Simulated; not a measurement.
# Structural relaxation of random alloy of the polar orthorhombic (Pca2_1) HfO2-TiO2 line, x = 0.1875 (96 atoms), part 2 of 4

How does random alloy of the polar orthorhombic (Pca2_1) HfO2-TiO2 line, x = 0.1875 (96 atoms) relax, and what do bonds, charges and levels look like afterwards?

Kohn-Sham DFT, PBE, PAW (set soft_2), plane waves.

The cell: 26 Hf, 6 Ti and 64 O. The host structure and its lattice constant were typed by rule, without a check against the phase diagram. No spin–orbit coupling is included.

So far. Step 2 (Single point at the start): Neighbours are counted within 2.82 Å (O-Hf), 2.68 Å (O-Ti).

## (3) Cell and atoms relaxed

Cell and atoms are freed together, to release stress as well as forces.

The input, input.yaml:

```yaml
crystal:
  lattice:
    - [10.44092, 0.0, 0.0]
    - [0.0, 10.00506, 0.0]
    - [0.0, 0.0, 10.0645]
  atoms:
    [... the 96 atom lines of step 2 ...]
kpoints:
  mp_grid: { grid: [2, 2, 2] }
hamiltonian:
  xc: pbe
scf:
  occupations: { method: fermi_dirac, width: 0.025 }
output:
  forces: true
relax:
  f_tol: 0.04
  max_steps: 150
  cell: {}
```

Launch:

```
$ dft run input.yaml --threads 6 --pin off --max-ram 76800MiB --backend cuda --events-out ev --progress --plain --runs-dir out
```

Numbers of over 12 decimals in the logs are rounded to 6 here.

Log:

```text
[...]
GPU FFT provider: cuFFT
GPU libraries: cuBLAS 13.8.2, cuFFT 12.4.0, cuSOLVER 12.3.4
Crystal: 96 atoms, lattice volume = 1051.358 Å³
Basis set: ecut = 420 eV, 20563 PW (Γ), exchange–correlation on 144×144×144 points (8 copies of the dense FFT grid, shifted against one another)
Bands: 680, of which v1, the nominal top of the filled ones, is band 566 counted from 1 (565 counted from 0)
Symmetry: 1 space group operations
[...]
k-points: 8
[...]
GPU buffer pool allocated for 373248 grid points (all kernels)
[...]
SCF iter   1: F=—  HF=-460227.248993 eV  |F-HF|=—  |Δ(HF+E_count)|=         —  Δρ=5.43e-3  dr2=5.69e-1  ethr=1.77e-3  ⟨swp⟩=5.0  Hψ=16197  notcnv=0  defer=486
[...]
SCF iter  12: F=-460227.167898 eV  HF=-460227.167898 eV  |F-HF|=6.93e-9  |Δ(HF+E_count)|=   8.38e-9  Δρ=1.21e-6  dr2=1.64e-8  ethr=8.83e-12  ⟨swp⟩=3.0  Hψ=14504  notcnv=0
SCF 1 converged in 12 iterations: F = -460227.167898 eV  dr2 = 1.64e-8
[...]
relax step   1: F+E_penalty+E_count = -460227.16789783 eV  Δ(F+E_penalty+E_count) = +0.000e0 eV  max|allowed force component| = 1.761e0 eV/Å  Δτ_max = 0.0000 Å  P = +4.715 GPa  Ω = 1051.358 Å³  (12 SCF iters, dr2 threshold 1.00e-7 eV, accepted)
[... from here on, the SCF cycles and remarks between the steps are left out ...]
relax step   2: F+E_penalty+E_count = -460229.75092817 eV  Δ(F+E_penalty+E_count) = -2.583e0 eV  max|allowed force component| = 7.691e-1 eV/Å  Δτ_max = 0.1295 Å  P = -1.915 GPa  Ω = 1072.797 Å³  energy of the carried Pulay correction = -1.065e-1 eV  (9 SCF iters, dr2 threshold 9.60e-6 eV, accepted)
relax step   3: F+E_penalty+E_count = -460230.48853663 eV  Δ(F+E_penalty+E_count) = -7.376e-1 eV  max|allowed force component| = 7.309e-1 eV/Å  Δτ_max = 0.2000 Å  P = +1.133 GPa  Ω = 1065.351 Å³  energy of the carried Pulay correction = -6.978e-2 eV  (9 SCF iters, dr2 threshold 9.60e-6 eV, accepted)
relax step   4: F+E_penalty+E_count = -460230.62733646 eV  Δ(F+E_penalty+E_count) = -1.388e-1 eV  max|allowed force component| = 3.603e-1 eV/Å  Δτ_max = 0.0956 Å  P = +0.142 GPa  Ω = 1070.125 Å³  energy of the carried Pulay correction = -9.337e-2 eV  (8 SCF iters, dr2 threshold 9.60e-6 eV, accepted)
relax step   5: F+E_penalty+E_count = -460230.63956376 eV  Δ(F+E_penalty+E_count) = -1.223e-2 eV  max|allowed force component| = 1.720e-1 eV/Å  Δτ_max = 0.1052 Å  P = -0.344 GPa  Ω = 1077.988 Å³  energy of the carried Pulay correction = -1.320e-1 eV  (8 SCF iters, dr2 threshold 8.11e-6 eV, accepted)
relax step   6: F+E_penalty+E_count = -460230.67212030 eV  Δ(F+E_penalty+E_count) = -3.256e-2 eV  max|allowed force component| = 1.117e-1 eV/Å  Δτ_max = 0.0458 Å  P = -0.077 GPa  Ω = 1076.865 Å³  energy of the carried Pulay correction = -1.265e-1 eV  (8 SCF iters, dr2 threshold 1.85e-6 eV, accepted)
relax step   7: F+E_penalty+E_count = -460230.67527704 eV  Δ(F+E_penalty+E_count) = -3.157e-3 eV  max|allowed force component| = 3.951e-2 eV/Å  Δτ_max = 0.0150 Å  P = +0.002 GPa  Ω = 1076.972 Å³  energy of the carried Pulay correction = -1.270e-1 eV  (8 SCF iters, dr2 threshold 7.80e-7 eV, accepted)
relax step   8: F+E_penalty+E_count = -460230.82489760 eV  Δ(F+E_penalty+E_count) = -1.496e-1 eV  max|allowed force component| = 3.950e-2 eV/Å  Δτ_max = 0.0000 Å  P = +0.224 GPa  Ω = 1076.972 Å³  stress off target by 3.53e-1 GPa  SCF on the basis re-selected at this cell (its energy is not comparable with the rows above)  (9 SCF iters)
relax step   9: F+E_penalty+E_count = -460230.81686158 eV  Δ(F+E_penalty+E_count) = +8.036e-3 eV  max|allowed force component| = 2.068e-2 eV/Å  Δτ_max = 0.0241 Å  P = +0.020 GPa  Ω = 1079.376 Å³  energy of the carried Pulay correction = -1.161e-2 eV  (8 SCF iters, dr2 threshold 3.11e-7 eV, accepted)
relax step  10: F+E_penalty+E_count = -460230.81398255 eV  Δ(F+E_penalty+E_count) = +2.879e-3 eV  max|allowed force component| = 7.448e-3 eV/Å  Δτ_max = 0.0132 Å  P = +0.024 GPa  Ω = 1080.181 Å³  energy of the carried Pulay correction = -1.552e-2 eV  (9 SCF iters, dr2 threshold 1.21e-8 eV, accepted)
relax step  11: F+E_penalty+E_count = -460230.82922827 eV  Δ(F+E_penalty+E_count) = -1.525e-2 eV  max|allowed force component| = 7.407e-3 eV/Å  Δτ_max = 0.0000 Å  P = +0.035 GPa  Ω = 1080.181 Å³  stress off target by 5.51e-2 GPa  SCF on the basis re-selected at this cell (its energy is not comparable with the rows above)  (6 SCF iters)
relax step  12: F+E_penalty+E_count = -460230.82363008 eV  Δ(F+E_penalty+E_count) = +5.598e-3 eV  max|allowed force component| = 1.505e-2 eV/Å  Δτ_max = 0.0167 Å  P = +0.003 GPa  Ω = 1081.443 Å³  energy of the carried Pulay correction = -6.095e-3 eV  (10 SCF iters, dr2 threshold 7.60e-9 eV, accepted)
relax step  13: F+E_penalty+E_count = -460230.82881485 eV  Δ(F+E_penalty+E_count) = -5.185e-3 eV  max|allowed force component| = 1.510e-2 eV/Å  Δτ_max = 0.0000 Å  P = +0.004 GPa  Ω = 1081.443 Å³  stress off target by 1.28e-2 GPa  SCF on the basis re-selected at this cell (its energy is not comparable with the rows above)  (5 SCF iters)
[...]
SCF converged after 5 iterations
Free energy (F): -460230.828815 eV
[...]
Internal energy: -460230.828815 eV  (E = F + TS)
E sigma→0 (E₀):  -460230.828815 eV
Fermi energy:    14.746198 eV
[...]
--- Forces (eV/Å), atoms counted from 1 ---
  atom   1  Hf     0.00503945     0.01015623    -0.00101761
  atom   2  Hf    -0.01219762    -0.01464981    -0.00246476
  atom   3  Ti     0.00007187    -0.00288788     0.00017552
  atom   4  Hf     0.00555947     0.01509539    -0.00201947
  atom   5  O     -0.00053404    -0.00309517     0.00350346
  atom   6  O      0.00245884     0.00227666     0.00048169
  atom   7  O     -0.00064707    -0.00157927     0.00159568
  atom   8  O      0.00258165    -0.00308083     0.00377215
  atom   9  O      0.00141968     0.00007626     0.00002373
  atom  10  O     -0.00035152    -0.00234146     0.00185382
  atom  11  O      0.00135996    -0.00114158     0.00037108
  atom  12  O      0.00457176     0.00074782    -0.00043675
  atom  13  Hf    -0.00441997     0.00573420     0.00542139
  atom  14  Ti     0.00008567     0.00036933    -0.00160611
[...]
atom  95  O      0.00174081     0.00009857     0.00156739
  atom  96  O     -0.00529565     0.00049168     0.00173604
  max |Σ_I F_I| component: 1.17e-5 eV/Å
--- Stress (GPa, compression-positive) ---
        0.012737      -0.000256       0.000784
       -0.000256       0.002729       0.000482
        0.000784       0.000482      -0.001992
  P = ⅓ Tr σ = 0.0045 GPa (0.045 kbar)
--- Band table (eV; the first three rows and the last of 8) ---
[...]
--- Relaxed structure (10 steps of the walk, 10 accepted, 3 SCFs on fresh bases) ---
  F+E_penalty+E_count = -460230.82881485 eV   max|allowed force component| = 1.510e-2 eV/Å   (the final SCF, on the basis selected at the relaxed cell)
  cell:  # Å, volume = 1081.4431 Å³
    - [10.646149, 0.00887276, -0.019907]
    - [0.00850237, 10.026295, 0.00131806]
    - [-0.019190, 0.0013259, 10.131471]
  atoms:
    - { symbol: Hf, position: [0.015836, 0.131263, 0.129980] }
    - { symbol: Hf, position: [0.486427, 0.365965, 0.384995] }
    - { symbol: Ti, position: [0.271628, 0.378511, 0.136965] }
    - { symbol: Hf, position: [0.238998, 0.139506, 0.377492] }
[...]
- { symbol: O, position: [0.893857, 0.730688, 0.753630] }
```

Run time: 47 s. Hardware: 1 × NVIDIA H100 80GB HBM3 with 6 threads of AMD EPYC 7R13 (Zen 3), shared host; peak memory 1.6 GiB.

That memory is the host's; the program planned up to 18.2 GiB on the GPU.

The program notes that the band table was not solved further than the SCF left it.

The steps of the relaxation:

| step | energy less that of the first step (eV) | largest force component (eV/Å) | pressure (GPa) | volume (Å³) |
| --- | --- | --- | --- | --- |
| 1 | 0.0000 | 1.7608 | 4.71 | 1051.36 |
| 2 | -2.5830 | 0.7691 | -1.92 | 1072.80 |
| 3 | -3.3206 | 0.7309 | 1.13 | 1065.35 |
| 4 | -3.4594 | 0.3603 | 0.14 | 1070.13 |
| 5 | -3.4717 | 0.1720 | -0.34 | 1077.99 |
| 6 | -3.5042 | 0.1117 | -0.08 | 1076.86 |
| 7 | -3.5074 | 0.0395 | 0.00 | 1076.97 |
| 8* | -3.6570 | 0.0395 | 0.22 | 1076.97 |
| 9 | -3.6490 | 0.0207 | 0.02 | 1079.38 |
| 10 | -3.6461 | 0.0074 | 0.02 | 1080.18 |
| 11* | -3.6613 | 0.0074 | 0.04 | 1080.18 |
| 12 | -3.6557 | 0.0151 | 0.00 | 1081.44 |
| 13* | -3.6609 | 0.0151 | 0.00 | 1081.44 |

Relaxation steps marked * repeat the geometry before them on a plane-wave basis chosen anew for their cell, so energy and pressure can jump there.

| cell as run | before | after | change |
| --- | --- | --- | --- |
| a (Å) | 10.441 | 10.646 | +2.0 % |
| b (Å) | 10.005 | 10.026 | +0.2 % |
| c (Å) | 10.065 | 10.131 | +0.7 % |
| α (°) | 90.00 | 89.99 | -0.0 % |
| β (°) | 90.00 | 90.22 | +0.2 % |
| γ (°) | 90.00 | 89.90 | -0.1 % |
| volume (Å³/atom) | 10.95 | 11.27 | +2.9 % |

The atoms that moved most (Å, as changes of fractional coordinates times the final cell):

| atom | dx | dy | dz | length |
| --- | --- | --- | --- | --- |
| O35 | -0.153 | -0.270 | -0.121 | 0.333 |
| O60 | 0.193 | 0.170 | -0.156 | 0.300 |
| Ti52 | -0.200 | -0.151 | 0.123 | 0.279 |
| O11 | -0.134 | -0.181 | -0.099 | 0.246 |
| O70 | 0.101 | -0.123 | -0.178 | 0.239 |
| O10 | 0.182 | 0.060 | -0.128 | 0.231 |
| O24 | 0.157 | 0.135 | 0.094 | 0.227 |
| Ti14 | -0.137 | 0.107 | 0.136 | 0.220 |

The relaxation changed the energy by -38.1 meV/atom, and atoms moved by 0.13 Å r.m.s., 0.33 Å at most.

## (4) Distances and neighbours after relaxation

Bonds before and after, by the cutoffs listed below:

| pair | bonds before | bonds after | mean before (Å) | mean after (Å) | spread before (Å) | spread after (Å) |
| --- | --- | --- | --- | --- | --- | --- |
| O-Hf | 182 | 182 | 2.137 | 2.170 | 0.082 | 0.113 |
| O-Ti | 42 | 38 | 2.138 | 2.055 | 0.082 | 0.139 |

Density 9.14 g/cm³, 11.27 Å³ an atom.

Pair distribution functions g(r), in bins of 0.2 Å:

| r (Å) | total | O-O | O-Hf | O-Ti | Hf-Hf | Hf-Ti | Ti-Ti |
| --- | --- | --- | --- | --- | --- | --- | --- |
| 1.80 | 0.14 | 0.00 | 0.00 | 1.65 | 0.00 | 0.00 | 0.00 |
| 2.00 | 1.82 | 0.00 | 3.62 | 6.11 | 0.00 | 0.00 | 0.00 |
| 2.20 | 1.96 | 0.00 | 4.97 | 1.88 | 0.00 | 0.00 | 0.00 |
| 2.40 | 0.71 | 0.28 | 1.48 | 0.60 | 0.00 | 0.00 | 0.00 |
| 2.60 | 1.25 | 2.76 | 0.00 | 0.31 | 0.00 | 0.00 | 0.00 |
| 2.80 | 1.52 | 3.35 | 0.00 | 0.29 | 0.00 | 0.00 | 0.00 |
| 3.00 | 0.55 | 1.17 | 0.08 | 0.00 | 0.00 | 0.00 | 0.00 |
| 3.20 | 0.56 | 0.66 | 0.56 | 0.65 | 0.00 | 0.00 | 2.23 |
| 3.40 | 0.99 | 1.00 | 0.35 | 0.10 | 3.73 | 3.57 | 2.16 |
| 3.60 | 1.14 | 0.73 | 0.71 | 0.62 | 4.27 | 4.90 | 7.44 |
| 3.80 | 0.83 | 0.49 | 0.57 | 1.22 | 3.11 | 2.32 | 0.00 |
| 4.00 | 1.23 | 1.14 | 1.35 | 1.35 | 1.06 | 1.39 | 0.00 |
| 4.20 | 1.36 | 0.96 | 2.18 | 1.63 | 0.00 | 0.32 | 0.00 |
| 4.40 | 1.11 | 0.37 | 2.06 | 2.45 | 0.00 | 0.00 | 0.00 |
| 4.60 | 0.67 | 0.77 | 0.68 | 1.01 | 0.00 | 0.00 | 0.00 |
| 4.80 | 0.82 | 0.92 | 0.96 | 0.62 | 0.00 | 0.23 | 0.00 |
| 5.00 | 0.95 | 1.22 | 0.51 | 0.36 | 1.92 | 1.31 | 1.91 |
| 5.20 | 1.08 | 1.50 | 0.78 | 0.66 | 0.38 | 1.22 | 0.00 |
| 5.40 | 1.03 | 1.20 | 0.92 | 1.19 | 0.71 | 0.47 | 0.00 |
| 5.60 | 1.08 | 0.97 | 1.47 | 1.39 | 0.00 | 0.09 | 0.00 |
| 5.80 | 1.08 | 1.40 | 1.06 | 0.87 | 0.00 | 0.08 | 0.00 |
| 6.00 | 0.72 | 0.71 | 0.43 | 0.62 | 1.64 | 2.06 | 2.67 |
| 6.20 | 1.15 | 1.05 | 0.71 | 0.93 | 3.38 | 2.59 | 3.69 |
| 6.40 | 1.13 | 0.96 | 1.19 | 0.74 | 1.94 | 1.84 | 1.18 |
| 6.60 | 0.89 | 0.70 | 1.14 | 1.19 | 0.67 | 0.51 | 0.00 |
| 6.80 | 0.81 | 0.54 | 1.10 | 1.22 | 0.56 | 0.96 | 0.00 |
| 7.00 | 0.87 | 0.93 | 0.97 | 0.85 | 0.28 | 0.50 | 0.99 |
| 7.20 | 1.15 | 1.23 | 0.97 | 1.18 | 1.32 | 1.76 | 0.00 |

Bonds by pair of elements; cutoffs follow the first minimum of g(r), held within bounds set by covalent radii, and pairs that aren't listed don't count as bonded:

| pair A-B | cutoff (Å) | bonds | mean length (Å) | spread (Å) | shortest (Å) | B about A | A about B |
| --- | --- | --- | --- | --- | --- | --- | --- |
| O-Hf | 2.82 | 182 | 2.17 | 0.113 | 2.01 | 2.84 | 7 |
| O-Ti | 2.64 | 38 | 2.06 | 0.139 | 1.84 | 0.594 | 6.33 |

How many atoms have how many bonded neighbours:

| element | mean | 3 | 4 | 6 | 7 |
| --- | --- | --- | --- | --- | --- |
| Hf | 7 | 0 | 0 | 0 | 26 |
| O | 3.44 | 36 | 28 | 0 | 0 |
| Ti | 6.33 | 0 | 0 | 4 | 2 |

Bond angles, per cent of each kind in bins of 5°:

| angle (°) | O-Hf-O | Hf-O-Hf | O-Ti-O | Hf-O-Ti |
| --- | --- | --- | --- | --- |
| 65–70 | 3.1 | 0.0 | 2.0 | 0.0 |
| 70–75 | 21.4 | 0.0 | 18.6 | 0.0 |
| 75–80 | 9.3 | 0.0 | 9.8 | 0.0 |
| 80–85 | 11.9 | 0.0 | 7.8 | 0.0 |
| 85–90 | 6.6 | 0.0 | 9.8 | 0.0 |
| 90–95 | 4.2 | 1.6 | 6.9 | 0.0 |
| 95–100 | 0.5 | 10.0 | 3.9 | 9.0 |
| 100–105 | 0.2 | 14.7 | 5.9 | 14.1 |
| 105–110 | 3.5 | 25.3 | 3.9 | 20.5 |
| 110–115 | 6.0 | 13.2 | 5.9 | 9.0 |
| 115–120 | 7.7 | 2.6 | 2.0 | 10.3 |
| 120–125 | 2.4 | 14.2 | 2.9 | 11.5 |
| 125–130 | 3.9 | 16.8 | 1.0 | 21.8 |
| 130–135 | 2.4 | 1.6 | 0.0 | 3.9 |
| 135–140 | 2.6 | 0.0 | 2.9 | 0.0 |
| 140–145 | 0.2 | 0.0 | 3.9 | 0.0 |
| 145–150 | 3.7 | 0.0 | 1.0 | 0.0 |
| 150–155 | 0.9 | 0.0 | 0.0 | 0.0 |
| 155–160 | 1.8 | 0.0 | 2.0 | 0.0 |
| 160–165 | 7.5 | 0.0 | 2.0 | 0.0 |
| 165–170 | 0.2 | 0.0 | 3.9 | 0.0 |
| 170–175 | 0.0 | 0.0 | 3.9 | 0.0 |

Bond angles (no mean is given where the spread exceeds 20°):

| angle | count | mean (°) | spread (°) |
| --- | --- | --- | --- |
| O-Hf-O | 546 | - | - |
| Hf-O-Hf | 190 | 112 | 10.4 |
| O-Ti-O | 102 | - | - |
| Hf-O-Ti | 78 | 114 | 10.8 |
| Ti-O-Ti | 8 | 115 | 11.2 |

Bond length by coordination (bonds to H left out):

| element | coordination | atoms | mean bond length (Å) |
| --- | --- | --- | --- |
| O | 3 | 36 | 2.09 |
| O | 4 | 28 | 2.20 |
| Ti | 6 | 4 | 2.03 |
| Ti | 7 | 2 | 2.10 |

For some of the pairs, g(r) has its first main peak near 2.76 Å (O-O), 2.12 Å (O-Hf), 2.02 Å (O-Ti), 3.50 Å (Hf-Hf) and 3.62 Å (Hf-Ti). By these cutoffs all Hf atoms have 7, 56 % of O atoms have 3 and 67 % of Ti atoms have 6 bonded neighbours.

(Continued in part 3 of 4.)

[Logs are printed without paths, hosts, clocks, repeated set-up lines and the standing remarks that a program may print on its own settings, such as how far it seeks lower states.]

[Hosts, paths, dates, database ids (printed as entryN), source tags and the programs' standing remarks are cut or masked in the printed files.]
